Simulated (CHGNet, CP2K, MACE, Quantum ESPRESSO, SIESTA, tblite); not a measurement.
**Which site? A vacancy of W in twisted 2H-WTe2 bilayer, 38.21° (42 atoms), by several methods**

Aim: compare the energies of a vacancy of W at unlike sites of twisted 2H-WTe2 bilayer, 38.21° (42 atoms), with plane waves as the reference.

The results are calculated values.

### Step 1. The cell

The cell holds 42 atoms (14 W and 28 Te), with edges of 9.31, 9.31 and 24.91 Å. Recipe: 2H-WTe2 (a = 3.52 Å) under 2H-WTe2 (a = 3.52 Å), bilayer, commensurate cell of 7 unit cells a layer, twist 38.21 deg; facing planes 3.67 Å apart; 14 Å of vacuum; layers as built, displaced by a Gaussian of 0.01 Å. Then the atoms were relaxed with MACE MP-0b3 medium in the fixed cell. Regions: layer 1, 21 atoms; layer 2, 21 atoms.

### Step 2. The reference input

Quantum ESPRESSO 7.5: Kohn-Sham DFT, PBE+D3(BJ), SSSP efficiency 1.3.0 pseudopotentials, plane waves. Its input, pw.in, for the unchanged cell:

```
&control
  calculation = 'scf'
  pseudo_dir = './pseudo'
  outdir = './tmp'
  disk_io = 'none'
  tprnfor = .true.
/
&system
  ibrav = 0
  nat = 42
  ntyp = 2
  ecutwfc = 45
  ecutrho = 360
  nosym = .true.
  occupations = 'smearing'
  smearing = 'fd'
  degauss = 0.003675
  vdw_corr = 'dft-d3'
  dftd3_version = 4
  dftd3_threebody = .false.
/
&electrons
  conv_thr = 2.1e-07
  electron_maxstep = 100
  mixing_beta = 0.2
  mixing_mode = 'local-TF'
  diagonalization = 'david'
/
ATOMIC_SPECIES
W 183.840 W.upf
Te 127.600 Te.upf
CELL_PARAMETERS angstrom
9.31300 0.00000 0.00000
-4.65650 8.06529 0.00000
0.00000 0.00000 24.91000
ATOMIC_POSITIONS crystal
W 0.17124 0.21948 0.34435
Te 0.24018 0.05033 0.42088
Te 0.24033 0.05106 0.26793
W 0.33370 0.66675 0.34470
[... 36 atom lines left out ...]
Te 0.95036 0.76008 0.73256
Te 0.95152 0.76018 0.57882
K_POINTS gamma
```

```console
$ OMP_NUM_THREADS=1 mpirun -np 2 pw.x -in pw.in > output.txt
```

Elapsed: 7.1 min, on 2 MPI ranks of Arm Neoverse V1, shared host; peak memory 5.4 GiB.

It converged with an r.m.s. force component of 0.27 eV/Å.

### Step 3. The levels

The levels share the cells and solve them as single points, though not every level runs every cell. CPU time is summed over a level's finished runs, on a host shared with the other runs, so it is rough; the force column is the median over cells of the r.m.s. difference of force components from the reference.

| level | basis or training data | k-points | runs finished | CPU time | peak memory (GiB) | force difference (meV/Å) |
| --- | --- | --- | --- | --- | --- | --- |
| QE, PBE+D3(BJ) | plane waves, SSSP efficiency, 45/360 Ry | Γ | 4 of 4 | 74 min | 5.4 | reference |
| CP2K double zeta, BLYP+D3(BJ) | DZVP-MOLOPT-SR, GTH-BLYP potentials, 600 Ry | Γ | 3 of 3 | - | - | 189 |
| tblite GFN1-xTB | tight binding with its own dispersion term | Γ | 3 of 3 | - | - | 270 |
| CHGNet 0.3.0 | trained on PBE(+U) plane-wave data | - | 4 of 4 | - | - | 255 |
| MACE MP-0b3 medium | trained on PBE(+U) plane-wave data | - | 4 of 4 | - | - | 238 |

The reference's own r.m.s. force component runs from 235 to 266 meV/Å over these cells. MACE MP-0b3 medium relaxed the atoms, so in the cells that it relaxed its own forces are small, and its entry isn't an independent test there.

### Step 4. The sites

Each changed cell was relaxed with MACE MP-0b3 medium before the single points. Neighbours are the site's nearest atoms before the change.

```csv
site,nearest atoms,their mean distance (Å),atoms within 6 Å,region,largest move on relaxing (Å),longest force left in the reference (eV/Å)
W40,Te6,2.73,33,layer 2,0.34,0.69
W4,Te6,2.74,30,layer 1,0.39,0.68
W13,Te6,2.75,32,layer 1,0.45,0.70
```

### Step 5. Site energies

All changed cells hold the same atoms, so within one level their energies compare with no chemical potential. Energies in eV, less that of W40, the reference's cheapest site; the last column is the largest deviation from the reference once each row's mean is taken off.

```
                        level   W40    W4   W13  cheapest  largest deviation
               QE, PBE+D3(BJ)  0.00  0.02  0.04       W40                  -
CP2K double zeta, BLYP+D3(BJ)  0.00  0.04  0.04       W40               0.01
              tblite GFN1-xTB  0.00  0.02  0.05       W40               0.01
                 CHGNet 0.3.0  0.00  0.03  0.03       W40               0.01
           MACE MP-0b3 medium  0.00  0.03  0.03       W40               0.02
```

### Step 6. What came out

In the reference the cheapest site is W40 (Te6, layer 2) and the dearest W13 (Te6, layer 1), 0.040 eV higher, a spread too small to rank at these residual forces. All levels stay within 0.02 eV of the reference. The reference's gap of 1.05 eV in the unchanged cell becomes 0.26 eV between partly filled levels and the next empty one (W40), 0.25 eV between partly filled levels and the next empty one (W4) and 0.22 eV between partly filled levels and the next empty one (W13).

**Limits.** The geometries are those of MACE MP-0b3 medium; forces of up to 0.70 eV/Å remain in the reference, so relaxing in DFT would lower the energies, by amounts that can differ from site to site and can change the order. For MACE MP-0b3 medium alone these are relaxed energies. Defects interact with their periodic images. Only 3 of the 14 W sites are compared. Learned potentials don't solve for electrons, so the charge or spin state of a defect can't be set in them. The reference samples only Γ, in a cell whose shortest periodic width is 8 Å. Spin–orbit coupling is left out, which matters for the levels of the heavy elements. The reference isn't exact: its cutoffs and mesh weren't converged further here. The learned potentials mimic data converged in k, so the sampling error of the reference's coarse mesh counts against them here, while programs on the same mesh share it. MACE MP-0b3 medium has no dispersion term, so gaps between layers after its relaxation can differ from those built and from the real ones. The slab repeats along its normal with no dipole correction. The reference has no spin polarisation, so local moments can't form. Where levels are smeared, the DFT runs use Fermi–Dirac occupations at 580 K (0.05 eV), and energies are free energies.

[Logs are printed without paths, hosts, clocks, repeated set-up lines and the standing remarks that a program may print on its own settings, such as how far it seeks lower states.]

[Hosts, paths, dates, database ids (printed as entryN), source tags and the programs' standing remarks are cut or masked in the printed files.]
